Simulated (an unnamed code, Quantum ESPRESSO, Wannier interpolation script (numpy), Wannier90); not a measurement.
# Berry curvature and Hall response of 1T MnS2 monolayer, part 3 of 3

Wanted: a Wannier model of 1T MnS2 monolayer with spin–orbit coupling, checked against the run, and its Hall response.

Quantum ESPRESSO and Wannier90; PBE with U = 4 eV on Mn, plane waves, spinors with spin–orbit coupling; Wannier interpolation.

So far. Step 4 (Self-consistent run): The run ends ferromagnetic, in the typed pattern.

### Step 10. Hall conductivity by postw90 (continued)

Level of this step: PBE+U plane-wave DFT on spinors with spin-orbit coupling, PseudoDojo norm-conserving fully relativistic potentials; Wannier interpolation, rigid bands, intrinsic parts; majority spin along the axis (Wannier90).

T = 0 K, mesh [50, 50, 1]. Table of anomalous Hall conductivity, xy by shift of the Fermi energy, zero at the Fermi energy typed for the model:

```
shift of the Fermi energy (eV)  anomalous Hall conductivity, xy (e²/h)
                        -1.000                                   -1.37
                        -0.900                                   0.035
                        -0.800                                   0.642
                        -0.700                                  -0.783
                        -0.600                                  -0.163
                        -0.500                                  -0.234
                        -0.400                                  -0.192
                        -0.300                                  -0.334
                        -0.200                                  -0.607
                        -0.100                                  -0.058
                         0.000                                  -0.018
                         0.100                                  -0.036
                         0.200                                   -0.07
                         0.300                                  -0.733
                         0.400                                  -0.256
                         0.500                                  -0.457
                         0.600                                   0.178
                         0.700                                   0.458
                         0.800                                  -0.032
                         0.900                                  -0.098
                         1.000                                  -0.176
```

The scan is centred on the Fermi energy typed for the model. At zero temperature and on this coarse mesh it is a rough check.

### Step 11. Sums over the zone

Now the model is summed over the zone. Several meshes show the convergence; the finer ones use the symmetry of the state to skip equivalent points.

A script takes Wannier90's subspace and gauge as they are, with no iterations of its own, and reads the exact spin matrices. Pairs of states closer than 0.02 eV are damped in the spin and orbital sums (the key broadening serves the optics alone). Meshes are rounded to multiples of the Wannier mesh, and the results are averaged over the point group, which imposes its zeros and equalities. The cell holds 15.8 Å along the normal, vacuum included. Logs give S/cm of that cell; tables and results give the sheet's conductance, and components with a current or field along the normal have no meaning. The axis is that of the majority spin, which the programs print as a positive magnetization.

berry.in reads:

```
seed = w
model = wannier90
reduce_mesh = true
fermi_energy = -1.22572
temperature = 300
threads = 4
moments = -0.000 -0.000 3.683  0.000 -0.000 -0.351  0.000 -0.000 -0.351
meshes = 55 55 1  115 115 1  175 175 1
outer_window = -15.4 19.73
frozen_window = -15.4 1.86
broadening = 0.2
plane = -0.5 -0.5 -0.0  1 0 0  0 1 0
plane_points = 61
```

Run with:

```console
> python berry.py berry.in
```

Log:

```text
Wannier interpolation of Berry-phase quantities

 bands 94, functions 28, k-points 25 (5 5 1), neighbours 8
 states in the outer window: 78 to 92; frozen: 24 to 24
 subspace: Omega_I = 25.8606 A^2 [...]; least singular value of the projections 3.87e-01; [...]; share on the trial orbitals 0.9754
 total spread 30.4438 A^2
   n      centre (A)                     spread (A^2)
   1    0.0000    0.0000    7.9100     2.2792
   2    0.0000    0.0000    7.9100     2.4678
   3    0.0000    0.0000    7.9100     0.5644
   4    0.0000    0.0000    7.9100     0.9383
   5    0.0000    0.0000    7.9100     0.5746
   6    0.0000    0.0000    7.9100     0.7676
[...]
sums are averaged over 12 operations of the point group (6 with time reversal)
 model ready after 1 s

 anomalous Hall conductivity at the Fermi level (S/cm)
   mesh            T = 0: yz          zx          xy    |  T: yz          zx          xy       seconds   points summed
   55   55    1          0.0         0.0        -2.8  |         0.0         0.0        -4.5       1.2      3025
  115  115    1          0.0         0.0        -3.3  |         0.0         0.0        -4.4       0.6      1400
  175  175    1          0.0         0.0        -3.5  |         0.0         0.0        -4.4       1.2      3000
 mesh 55 55 1: spin Hall z:xy x:yz y:zx       2.5      -1.3      -1.2; orbital    -302.5    -129.0    -157.1; Nernst   0.000   0.000  -0.009
 mesh 115 115 1: spin Hall z:xy x:yz y:zx       2.5      -1.3      -1.2; orbital    -301.6    -129.1    -157.9; Nernst   0.000   0.000  -0.008
 mesh 175 175 1: spin Hall z:xy x:yz y:zx       2.5      -1.3      -1.2; orbital    -301.6    -129.1    -157.9; Nernst   0.000   0.000  -0.009
 largest part removed by the averaging on the shifted mesh 55 55 1 (noise of model and mesh): ahc 0, shc 0, ohc 6

 at the Fermi level, T = 300 K: states below 19.039, density of states 0.794 /eV a cell
 anomalous Nernst conductivity yz zx xy (A/(m K)):     0.000     0.000    -0.009
 plasma energies xx yy zz (eV):    0.878    0.878    0.000
 spin moment of the model (muB):    0.000    0.000    3.039
 orbital moment about the atoms (muB):   0.0000   0.0000   0.0049
 spin Hall conductivity ((hbar/e) S/cm); rows current, columns field
   x         0.2        0.0        0.0
             0.0       -0.2       -1.3
             0.0        1.2        0.0
   y         0.0       -0.2        1.3
            -0.2        0.0        0.0
            -1.2        0.0        0.0
   z         0.0        2.5        0.0
            -2.5        0.0        0.0
             0.0        0.0        0.0
 orbital (atom-centred) Hall conductivity ((hbar/e) S/cm); rows current, columns field
   x        19.6        0.0        0.0
             0.0      -19.6     -129.1
             0.0      157.9        0.0
   y         0.0      -19.6      129.1
           -19.6        0.0        0.0
          -157.9        0.0        0.0
   z         0.0     -301.6        0.0
           301.6        0.0        0.0
             0.0        0.0        0.0
[...]
curvature map on 61 x 61 points: largest |Omega| x y z (A^2)        0.2        0.2        1.8

 done after 6 s
```

Elapsed: 6.2 s, on 4 threads of Arm Neoverse V1, shared host; peak memory 0.19 GiB; 15 s of CPU time.

The coarse mesh showed a gap, so the Fermi energy was left as typed; on the dense mesh the bands cross it and the electron count is off, so these sums are not taken as properties.

Numbers from this step:

```yaml
least_singular_value_of_the_projections: 0.3869
miss_along_the_path_near_the_fermi_energy_r_m_s: 0.0109 eV
miss_along_the_path_near_the_fermi_energy_largest: 0.0451 eV
```

### Step 12. Results

* Hall conductivities: none obtained

**Reading.** No Hall value is taken from this chain: the electron count at the typed Fermi energy is off, as told above.

[Logs and program files are shortened in this print: banners, set-up blocks, solver, clock and traceback lines can be left out without a mark of their own.]

[Logs are printed without paths, hosts, clocks, repeated set-up lines and the standing remarks that a program may print on its own settings, such as how far it seeks lower states.]

[Hosts, paths, dates, database ids (printed as entryN), source tags and the programs' standing remarks are cut or masked in the printed files.]

[Where a cell is said to come from a database of computed structures, the database is the Materials Project.]

[Lattice constants of own cells that a recipe calls measured were typed without a cited source.]

[This study's Quantum ESPRESSO runs used version 7.5.]
